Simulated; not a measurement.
**The stack of 1T-ZrSeTe under silicene, shifted by two thirds of the diagonal between two gates**

Aim: screening and gap of the neutral stack of 1T-ZrSeTe under silicene, shifted by two thirds of the diagonal between oppositely charged gates.

Main program and level: unnamed code; plane-wave DFT, PBE-D3(BJ), built-in PAW.

### Step 1. The structure

The cell holds 5 atoms: 1 Te, 1 Zr, 1 Se and 2 Si. Cell: a = 3.877 Å, b = 3.877 Å, c = 45.222 Å, α = 90.0°, β = 90.0°, γ = 120.0°. Regions: layer 1: 1T-ZrSeTe, 3 atoms (1 Te, 1 Zr and 1 Se); layer 2: silicene, 2 atoms (2 Si). Vacuum lies along c.

Structure file:

```cif
data_structure
_symmetry_space_group_name_H-M 'P 1'
_symmetry_Int_Tables_number 1
_cell_length_a 3.8775
_cell_length_b 3.8775
_cell_length_c 45.2220
_cell_angle_alpha 90.000
_cell_angle_beta 90.000
_cell_angle_gamma 120.000
_cell_volume 588.82
loop_
_atom_site_label
_atom_site_type_symbol
_atom_site_fract_x
_atom_site_fract_y
_atom_site_fract_z
_atom_site_occupancy
Te1 Te 0.66667 0.33333 0.42126 1
Zr2 Zr 0.00000 0.00000 0.46447 1
Se3 Se 0.33333 0.66667 0.50135 1
Si4 Si 0.33333 0.66667 0.56879 1
Si5 Si 0.00000 0.00000 0.57874 1
```

### Step 2. Relaxing the slab

The starting cell is a guess, so the in-plane lattice and the atoms are relaxed first, with the slab cut off from its images along the normal.

File input.yaml:

```yaml
crystal:
  lattice:
    - [3.8775, 0.0, 0.0]
    - [-1.93875, 3.3580135032, 0.0]
    - [0.0, 0.0, 45.2219849684]
  atoms:
    - { symbol: Te, position: [0.6666666667, 0.3333333333, 0.4212552813] }
    - { symbol: Zr, position: [0.0, 0.0, 0.4644724667] }
    - { symbol: Se, position: [0.3333333333, 0.6666666667, 0.5013487352] }
    - { symbol: Si, position: [0.3333333333, 0.6666666667, 0.5687938065] }
    - { symbol: Si, position: [0.0, 0.0, 0.5787447187] }
  periodic: [true, true, false]
kpoints:
  mp_grid: { grid: [12, 12, 1] }
hamiltonian:
  xc: pbe
  dispersion: d3bj
scf:
  occupations: { method: fermi_dirac, width: 0.05 }
  convergence: { dr2_threshold: 1.0e-09 }
relax:
  f_tol: 0.004
  max_steps: 90
  cell: {}
output:
  write_potential: true
  write_density: true
  volumetric_format: npy
```

Started as:

```sh
> dft run input.yaml --threads 4 --pin off --max-ram 12288MiB --backend cpu --events-out ev --progress --plain --runs-dir out
```

Numbers of over 12 decimals in the logs are rounded to 6 here.

What it wrote:

```text
Warning: relax.cell: scf.convergence.dr2_threshold = 1e-9 eV is looser than the 1.70553949719e-10 eV advised for a relaxation that steers and ends on the stress (1e-10 eV for each atom of the cell: 5, times the square of relax.cell.stress_2d_tol = 0.05 N/m over 17.1 Å (the atoms' height at the walk's start and 5 Å past either face), 2.920e-2 GPa, over a crystal's default 0.05). What an SCF threshold leaves in a stress goes as its square root, and in the free energy as the threshold itself, and one threshold admits the most on a small cell: [figures from the program's tests cut] Set scf.convergence.dr2_threshold to 1.70553949719e-10 eV or tighter. [rest of the remark cut]
Engine: dft, x86_64-unknown-linux-gnu
Pseudopotentials: kind: paw
Pseudopotential: Te, paw, valence charge 16, recommended cutoff 420 eV (normal), Te.paw
Pseudopotential: Zr, paw, valence charge 12, recommended cutoff 420 eV (normal), Zr.paw
Pseudopotential: Se, paw, valence charge 16, recommended cutoff 420 eV (normal), Se.paw
Pseudopotential: Si, paw, valence charge 4, recommended cutoff 420 eV (normal), Si.paw
Functional definition: PBE
  parameter kappa = 0.804
  parameter beta = 0.066725
  exchange = pbe_x(kappa = kappa, mu = beta*pi^2/3)
  correlation = pbe_c(beta = beta)
Crystal: 5 atoms, lattice volume = 588.822 Å³
Basis set: ecut = 420 eV, 11611 PW (Γ), exchange–correlation on 54×54×640 points (8 copies of the dense FFT grid, shifted against one another)
Bands: 32, of which v1, the nominal top of the filled ones, is band 26 counted from 1 (25 counted from 0)
Symmetry: 6 space group operations
Space group: P3m1 (ITA 156), of the structure as read, at distance tolerance 8.4e-5 Å
k-points: 19 of 144 (time reversal used)
Non-local potential: Te, projectors of the file, l = 0: 2, l = 1: 2, l = 2: 2, l = 3: 2
Non-local potential: Zr, projectors of the file, l = 0: 3, l = 1: 2, l = 2: 2, l = 3: 2
Non-local potential: Se, projectors of the file, l = 0: 2, l = 1: 2, l = 2: 3, l = 3: 1
Non-local potential: Si, projectors of the file, l = 0: 2, l = 1: 2, l = 2: 2
PAW form: soft (Blöchl's): semilocal exchange-correlation on the pseudo side does not see the compensation charge
PAW one-centre angular grid: Te, 590 points (default); XC on 64 Gauss nodes
PAW one-centre angular grid: Zr, 590 points (default); XC on 64 Gauss nodes
PAW one-centre angular grid: Se, 590 points (default); XC on 64 Gauss nodes
PAW one-centre angular grid: Si, 110 points (default); XC on 64 Gauss nodes
Initial density: superposition of atomic densities (neutral atoms: chi_scale 0, normalization atom), corrected by the library's trained network
Initial wavefunctions: pseudopotential atomic-orbital guess
Functional: x = pbe(κ = 0.804, μ = 0.219515), c = pbe(β = 0.066725)
SCF iter   1: F=—  HF=-17908.049643 eV  |F-HF|=—  |Δ(HF+E_count)|=         —  Δρ=1.76e-3  dr2=5.26e-1  ethr=1.77e-3  ⟨swp⟩=14.5  Hψ=4118  notcnv=0
preconditioner: auto → LDOS  [metal: Δε(μ)=0.068 eV  Ē_g=6.859 eV  σ=0.050 eV  W_gap=0.31  n_scr=26 (ndim 8)  ℏωp=7.5 eV  f_vac=0.748  D(μ)=1.01/eV (n_scr^D=8)  β→1.0]
SCF iter   2: F=—  HF=-17908.046553 eV  |F-HF|=—  |Δ(HF+E_count)|=   3.09e-3  Δρ=2.27e-3  dr2=6.61e-1  ethr=1.01e-3  ⟨swp⟩=3.4  Hψ=990  notcnv=0  defer=8
SCF iter   3: F=—  HF=-17908.012036 eV  |F-HF|=—  |Δ(HF+E_count)|=   3.45e-2  Δρ=4.47e-4  dr2=1.08e-2  ethr=1.01e-3  ⟨swp⟩=2.2  Hψ=876  notcnv=0  defer=9
SCF iter   4: F=—  HF=-17908.013197 eV  |F-HF|=—  |Δ(HF+E_count)|=   1.16e-3  Δρ=4.60e-4  dr2=9.20e-3  ethr=2.07e-5  ⟨swp⟩=3.9  Hψ=1572  notcnv=0  defer=7
SCF iter   5: F=—  HF=-17908.012133 eV  |F-HF|=—  |Δ(HF+E_count)|=   1.06e-3  Δρ=1.27e-4  dr2=2.65e-4  ethr=1.77e-5  ⟨swp⟩=2.2  Hψ=695  notcnv=0  defer=7
SCF iter   6: F=—  HF=-17908.012083 eV  |F-HF|=—  |Δ(HF+E_count)|=   5.03e-5  Δρ=3.16e-5  dr2=1.00e-4  ethr=5.10e-7  ⟨swp⟩=3.2  Hψ=1133  notcnv=0  defer=7
SCF iter   7: F=—  HF=-17908.012080 eV  |F-HF|=—  |Δ(HF+E_count)|=   2.64e-6  Δρ=1.13e-5  dr2=3.32e-6  ethr=1.92e-7  ⟨swp⟩=2.9  Hψ=854  notcnv=0  defer=7
SCF iter   8: F=—  HF=-17908.012177 eV  |F-HF|=—  |Δ(HF+E_count)|=   9.63e-5  Δρ=3.65e-6  dr2=2.51e-6  ethr=6.39e-9  ⟨swp⟩=3.1  Hψ=1048  notcnv=0  defer=7
SCF iter   9: F=—  HF=-17908.012177 eV  |F-HF|=—  |Δ(HF+E_count)|=   3.08e-8  Δρ=1.63e-6  dr2=2.75e-7  ethr=4.82e-9  ⟨swp⟩=1.3  Hψ=650  notcnv=0  defer=7
SCF iter  10: F=—  HF=-17908.012177 eV  |F-HF|=—  |Δ(HF+E_count)|=   2.37e-9  Δρ=7.34e-7  dr2=1.16e-8  ethr=5.29e-10  ⟨swp⟩=2.1  Hψ=788  notcnv=0  defer=7
SCF iter  11: F=—  HF=-17908.012177 eV  |F-HF|=—  |Δ(HF+E_count)|=   3.99e-9  Δρ=3.38e-7  dr2=3.52e-9  ethr=2.23e-11  ⟨swp⟩=3.2  Hψ=1195  notcnv=0  defer=7
SCF iter  12: F=-17908.012177 eV  HF=-17908.012177 eV  |F-HF|=2.98e-10  |Δ(HF+E_count)|=  7.02e-10  Δρ=9.56e-8  dr2=3.39e-10  ethr=1.92e-12  ⟨swp⟩=9.4  Hψ=4487  notcnv=0
SCF 1 converged in 12 iterations: F = -17908.012177 eV  dr2 = 3.39e-10
  greatest PAW one-centre occupation: 1.000 electrons in one spin orbital (limit 2), on the Se atom at site 2 (counted from 0), in its partial waves of l = 2
relax step   1: F+E_penalty+E_count = -17908.01217662 eV  Δ(F+E_penalty+E_count) = +0.000e0 eV  max|allowed force component| = 1.217e0 eV/Å  Δτ_max = 0.0000 Å  P = -3.769 N/m  Ω = 588.822 Å³  fix = [c, alpha, beta]  reactions: c -0.000 N/m  (12 SCF iters, accepted)
Crystal: 5 atoms, lattice volume = 580.341 Å³
Basis set: ecut = 420 eV, 11347 PW (Γ), exchange–correlation on 54×54×640 points (8 copies of the dense FFT grid, shifted against one another)
Initial density: handed on by an earlier stage of this run
Initial wavefunctions: those handed on with the density
iter 1 solved again at ethr=6.36e-4 eV; its pass at ethr=3.10e-3 eV (dr2=3.30e-1 eV) is discarded
SCF iter   1: F=—  HF=-17908.171542 eV  |F-HF|=—  |Δ(HF+E_count)|=         —  Δρ=4.06e-3  dr2=3.35e-1  ethr=6.36e-4  ⟨swp⟩=2.2  Hψ=4651  notcnv=0
preconditioner: auto → LDOS  [metal: Δε(μ)=0.083 eV  Ē_g=7.043 eV  σ=0.050 eV  W_gap=0.35  n_scr=26 (ndim 8)  ℏωp=7.6 eV  f_vac=0.752  D(μ)=1.22/eV (n_scr^D=8)  β→1.0]
SCF iter   2: F=—  HF=-17908.211100 eV  |F-HF|=—  |Δ(HF+E_count)|=   3.96e-2  Δρ=4.30e-3  dr2=6.85e-1  ethr=6.36e-4  ⟨swp⟩=5.2  Hψ=1251  notcnv=0  defer=1
SCF iter   3: F=—  HF=-17908.121465 eV  |F-HF|=—  |Δ(HF+E_count)|=   8.96e-2  Δρ=7.65e-4  dr2=1.23e-2  ethr=6.36e-4  ⟨swp⟩=3.7  Hψ=1213  notcnv=0  defer=10
SCF iter   4: F=—  HF=-17908.118996 eV  |F-HF|=—  |Δ(HF+E_count)|=   2.47e-3  Δρ=2.62e-4  dr2=7.32e-4  ethr=2.37e-5  ⟨swp⟩=3.2  Hψ=1152  notcnv=0  defer=10
[...]
SCF iter   4: F=—  HF=-17908.183226 eV  |F-HF|=—  |Δ(HF+E_count)|=   3.57e-4  Δρ=9.07e-5  dr2=2.41e-4  ethr=5.46e-6  ⟨swp⟩=3.0  Hψ=1069  notcnv=0
SCF iter   5: F=—  HF=-17908.183219 eV  |F-HF|=—  |Δ(HF+E_count)|=   7.12e-6  Δρ=2.45e-5  dr2=3.72e-6  ethr=4.64e-7  ⟨swp⟩=3.1  Hψ=1070  notcnv=0
SCF iter   6: F=—  HF=-17908.183290 eV  |F-HF|=—  |Δ(HF+E_count)|=   7.18e-5  Δρ=1.03e-5  dr2=5.25e-7  ethr=7.15e-9  ⟨swp⟩=3.1  Hψ=1236  notcnv=0
SCF iter   7: F=—  HF=-17908.183292 eV  |F-HF|=—  |Δ(HF+E_count)|=   1.09e-6  Δρ=3.20e-6  dr2=8.47e-8  ethr=1.01e-9  ⟨swp⟩=2.9  Hψ=1184  notcnv=0
SCF iter   8: F=—  HF=-17908.183292 eV  |F-HF|=—  |Δ(HF+E_count)|=   1.02e-7  Δρ=7.55e-7  dr2=2.73e-9  ethr=1.63e-10  ⟨swp⟩=2.9  Hψ=1161  notcnv=0
SCF iter   9: F=-17908.183292 eV  HF=-17908.183292 eV  |F-HF|=2.29e-9  |Δ(HF+E_count)|=   1.38e-8  Δρ=1.93e-7  dr2=3.32e-10  ethr=1.92e-12  ⟨swp⟩=12.3  Hψ=4644  notcnv=0
SCF 3 converged in 9 iterations: F = -17908.183292 eV  dr2 = 3.32e-10
relax step   3: F+E_penalty+E_count = -17908.18329171 eV  Δ(F+E_penalty+E_count) = -6.410e-2 eV  max|allowed force component| = 9.689e-2 eV/Å  Δτ_max = 0.1185 Å  P = -0.263 N/m  Ω = 575.399 Å³  energy of the carried Pulay correction = +3.560e-4 eV  fix = [c, alpha, beta]  reactions: c -0.000 N/m  (9 SCF iters, accepted)
[...]
relax step   4: F+E_penalty+E_count = -17908.18513457 eV  Δ(F+E_penalty+E_count) = -1.843e-3 eV  max|allowed force component| = 4.206e-2 eV/Å  Δτ_max = 0.0775 Å  P = -0.042 N/m  Ω = 572.176 Å³  energy of the carried Pulay correction = +4.426e-4 eV  fix = [c, alpha, beta]  reactions: c -0.000 N/m  (9 SCF iters, accepted)
[...]
relax step   5: F+E_penalty+E_count = -17908.18650732 eV  Δ(F+E_penalty+E_count) = -1.373e-3 eV  max|allowed force component| = 7.563e-3 eV/Å  Δτ_max = 0.0298 Å  P = -0.032 N/m  Ω = 572.902 Å³  energy of the carried Pulay correction = +4.231e-4 eV  fix = [c, alpha, beta]  reactions: c -0.000 N/m  (9 SCF iters, accepted)
[...]
relax step   6: F+E_penalty+E_count = -17908.18652401 eV  Δ(F+E_penalty+E_count) = -1.669e-5 eV  max|allowed force component| = 7.531e-3 eV/Å  Δτ_max = 0.0052 Å  P = +0.003 N/m  Ω = 572.820 Å³  energy of the carried Pulay correction = +4.253e-4 eV  fix = [c, alpha, beta]  reactions: c +0.000 N/m  (7 SCF iters, accepted)
[...]
relax step   7: F+E_penalty+E_count = -17908.18653082 eV  Δ(F+E_penalty+E_count) = -6.810e-6 eV  max|allowed force component| = 4.170e-4 eV/Å  Δτ_max = 0.0013 Å  P = -0.004 N/m  Ω = 572.835 Å³  energy of the carried Pulay correction = +4.249e-4 eV  fix = [c, alpha, beta]  reactions: c -0.000 N/m  (6 SCF iters, accepted)
Initial wavefunctions: pseudopotential atomic-orbital guess (no wavefunctions were taken with the density)
iter 1 solved again at ethr=6.67e-7 eV; its pass at ethr=3.10e-3 eV (dr2=3.47e-4 eV) is discarded
SCF iter   1: F=—  HF=-17908.186077 eV  |F-HF|=—  |Δ(HF+E_count)|=         —  Δρ=1.05e-5  dr2=8.67e-8  ethr=6.67e-7  ⟨swp⟩=4.7  Hψ=6409  notcnv=0
eigensolver tolerance schedule: the retry pair's looser diagonalisation over-reported the residual by 4000.69 of it (diagonalisation noise at 6.22 of the residual, at the tolerance the schedule requests for it); recorded, not acted on — ethr = c·dr2/N_el stays at c = 1.0e-1
preconditioner: auto → LDOS  [insulator: Δε(μ)=0.158 eV  Ē_g=7.065 eV  σ=0.050 eV  W_gap=0.63  n_scr=26 (ndim 8)  ℏωp=7.6 eV  f_vac=0.749  D(μ)=1.61/eV (n_scr^D=10)  ε∞_Penn≈2.2  β→1.0]
SCF iter   2: F=—  HF=-17908.186123 eV  |F-HF|=—  |Δ(HF+E_count)|=   4.69e-5  Δρ=2.39e-6  dr2=7.96e-8  ethr=1.67e-10  ⟨swp⟩=5.6  Hψ=2051  notcnv=0
SCF iter   3: F=—  HF=-17908.186123 eV  |F-HF|=—  |Δ(HF+E_count)|=   2.32e-8  Δρ=1.05e-6  dr2=2.49e-8  ethr=1.53e-10  ⟨swp⟩=2.3  Hψ=1103  notcnv=0
SCF iter   4: F=—  HF=-17908.186123 eV  |F-HF|=—  |Δ(HF+E_count)|=  3.49e-10  Δρ=2.69e-7  dr2=1.42e-9  ethr=4.79e-11  ⟨swp⟩=3.3  Hψ=1066  notcnv=0
SCF iter   5: F=-17908.186123 eV  HF=-17908.186123 eV  |F-HF|=6.91e-10  |Δ(HF+E_count)|=   1.36e-9  Δρ=7.97e-8  dr2=9.63e-11  ethr=1.92e-12  ⟨swp⟩=16.7  Hψ=4982  notcnv=0
SCF 8 converged in 5 iterations: F = -17908.186123 eV  dr2 = 9.63e-11
relax step   8: F+E_penalty+E_count = -17908.18612346 eV  Δ(F+E_penalty+E_count) = +4.074e-4 eV  max|allowed force component| = 5.292e-4 eV/Å  Δτ_max = 0.0000 Å  P = -0.006 N/m  Ω = 572.835 Å³  fix = [c, alpha, beta]  reactions: c -0.000 N/m  stress off target by 6.11e-3 N/m on what of the cell is left free  SCF on the basis re-selected at this cell (its energy is not comparable with the rows above)  (5 SCF iters)
basis re-selected at this cell: Δ(F+E_penalty+E_count) = +4.074e-4 eV, ΔP = -0.002 N/m vs the last step (what re-selecting the basis moved, of the pressure what is left beyond the Pulay correction that the steps carried, after the strain that the cell walked since its last selection, with what the two solves' SCF thresholds leave and, on support functions, any second-order correction that the steps lacked; it is no m [...]
SCF converged after 5 iterations
Free energy (F): -17908.186123 eV
Harris-Foulkes:  -17908.186123 eV  (|F-HF|=6.91e-10)
Internal energy: -17908.172968 eV  (E = F + TS)
E sigma→0 (E₀):  -17908.179546 eV
Entropy (-TS):   -0.013155 eV (-2.631 meV/atom)
Fermi energy:    -4.940729 eV
--- Per-component energies (eV) ---
  E_band       = -1476.578397
  E_kinetic    = 710.609465
  E_local      = -172780.381960  (includes V_loc(G=0)·N_el)
  E_nonlocal   = -774.571038
  E_hartree    = 86049.536909
  E_xc         = -499.919201
  E_vxc        = -485.718087  (∫ρ·V_xc dr)
  E_paw        = -10552.635779  (= ΣΔE_a)
  E_vpaw       = -245.590421  (= ΣTr[D̂ρ^β])
  E_aug_tail   = -0.000732  (compensation charges beyond the density's cutoff)
  E_ewald      = 79940.788096
  E_disp       = -1.598729  (pairwise vdW)
  E_smearing   = -0.013155  (= −TS)
  E_closure    = 0.000000  (closes the sum)
  Σ components = -17908.186123   (vs F -17908.186123, Δ=0.00e0)
--- Forces (eV/Å), atoms counted from 1 ---
  atom   1  Te     0.00000000     0.00000000    -0.00052944
  atom   2  Zr    -0.00000000    -0.00000000     0.00027628
  atom   3  Se     0.00000000    -0.00000000     0.00020344
  atom   4  Si    -0.00000000     0.00000000     0.00017016
  atom   5  Si     0.00000000    -0.00000000    -0.00012149
  max |Σ_I F_I| component: 1.04e-6 eV/Å
--- 2D stress c σ (N/m, compression-positive) ---
       -0.006106      -0.000000      -0.000000
       -0.000000      -0.006106      -0.000000
       -0.000000      -0.000000      -0.000000
  P = ½ c Tr σ = -0.0061 N/m
--- Band table (eV; the first three rows and the last of 19) ---
  k-point 0: bands = [... 22 lower, -5.6203, -5.6203, -4.6340, -4.6340, -4.1608, -4.1608, -3.9279, -2.3675, ... 2 higher]
  k-point 1: bands = [... 22 lower, -6.2009, -5.7728, -5.3507, -4.9942, -4.1226, -3.7862, -3.6435, -2.0353, ... 2 higher]
  k-point 2: bands = [... 22 lower, -6.5674, -6.1171, -5.9449, -5.4221, -4.3083, -3.3381, -3.3360, -2.3167, ... 2 higher]
  k-point 18: bands = [... 22 lower, -7.9982, -7.4961, -7.1468, -4.6441, -4.3623, -3.3029, -3.1611, -2.8774, ... 2 higher]
  the weakly bound empty levels are not read free of the cell's end (no_gap_told)
--- Relaxed structure (7 steps of the walk, 7 accepted, 1 SCFs on fresh bases) ---
  F+E_penalty+E_count = -17908.18612346 eV   max|allowed force component| = 5.292e-4 eV/Å   (the final SCF, on the basis selected at the relaxed cell)
  cell:  # Å, volume = 572.8352 Å³
    - [3.824500, 0.0, 0]
    - [-1.912250, 3.312115, 0]
    - [0, 0, 45.2219849684]
  atoms:
    - { symbol: Te, position: [0.666667, 0.333333, 0.423709] }
    - { symbol: Zr, position: [-1.3416787898364416e-17, -3.330669073907781e-17, 0.465400] }
    - { symbol: Se, position: [0.333333, 0.666667, 0.499267] }
    - { symbol: Si, position: [0.333333, 0.666667, 0.566767] }
    - { symbol: Si, position: [-1.3716315911969557e-17, -3.330669073907781e-17, 0.579472] }
```

Wall time 97 s (4 threads of Intel Xeon Platinum 8259CL at 2.50GHz (Skylake/Cascade Lake), shared host); peak memory 1.2 GiB; 6.2 min of CPU time.

Relaxation path:

| step | energy less that of the first step (eV) | largest force component (eV/Å) | volume (Å³) |
| --- | --- | --- | --- |
| 1 | 0.0000 | 1.2171 | 588.82 |
| 2 | -0.1070 | 0.8864 | 580.34 |
| 3 | -0.1711 | 0.0969 | 575.40 |
| 4 | -0.1730 | 0.0421 | 572.18 |
| 5 | -0.1743 | 0.0076 | 572.90 |
| 6 | -0.1743 | 0.0075 | 572.82 |
| 7 | -0.1744 | 0.0004 | 572.84 |
| 8* | -0.1739 | 0.0005 | 572.84 |

Relaxation steps marked * repeat the geometry before them on a plane-wave basis chosen anew for their cell, so energy and pressure can jump there.

The run keeps the 6 symmetry operations that it works with, so distortions that break them were not tested.

| cell as run | before | after | change |
| --- | --- | --- | --- |
| a (Å) | 3.877 | 3.825 | -1.4 % |
| b (Å) | 3.877 | 3.825 | -1.4 % |

The atoms that moved most (Å, along periodic axes as changes of fractional coordinates times the final cell, across vacuum about the mean position):

| atom | dx | dy | dz | length |
| --- | --- | --- | --- | --- |
| Te1 | 0.000 | 0.000 | 0.111 | 0.111 |
| Se3 | 0.000 | 0.000 | -0.094 | 0.094 |
| Si4 | 0.000 | 0.000 | -0.092 | 0.092 |
| Zr2 | 0.000 | 0.000 | 0.042 | 0.042 |
| Si5 | 0.000 | 0.000 | 0.033 | 0.033 |

Final coordinates:

```cif
data_structure
_symmetry_space_group_name_H-M 'P 1'
_symmetry_Int_Tables_number 1
_cell_length_a 3.8245
_cell_length_b 3.8245
_cell_length_c 45.2220
_cell_angle_alpha 90.000
_cell_angle_beta 90.000
_cell_angle_gamma 120.000
_cell_volume 572.84
loop_
_atom_site_label
_atom_site_type_symbol
_atom_site_fract_x
_atom_site_fract_y
_atom_site_fract_z
_atom_site_occupancy
Te1 Te 0.66667 0.33333 0.42371 1
Zr2 Zr 0.00000 0.00000 0.46540 1
Se3 Se 0.33333 0.66667 0.49927 1
Si4 Si 0.33333 0.66667 0.56677 1
Si5 Si 0.00000 0.00000 0.57947 1
```

This step gave:

```yaml
energy_at_zero_smearing: -17908.1795 eV
```

The lattice constant a goes from 3.877 to 3.825 Å.

(Continued in part 2 of 3.)

[Logs are printed without paths, hosts, clocks, repeated set-up lines and the standing remarks that a program may print on its own settings, such as how far it seeks lower states.]

[Hosts, paths, dates, database ids (printed as entryN), source tags and the programs' standing remarks are cut or masked in the printed files.]

[Maps of the electrostatic potential energy from the program leave out the sawtooth potential of an applied field or a dipole correction, so their vacuum need not be flat; planar profiles and work functions include it.]
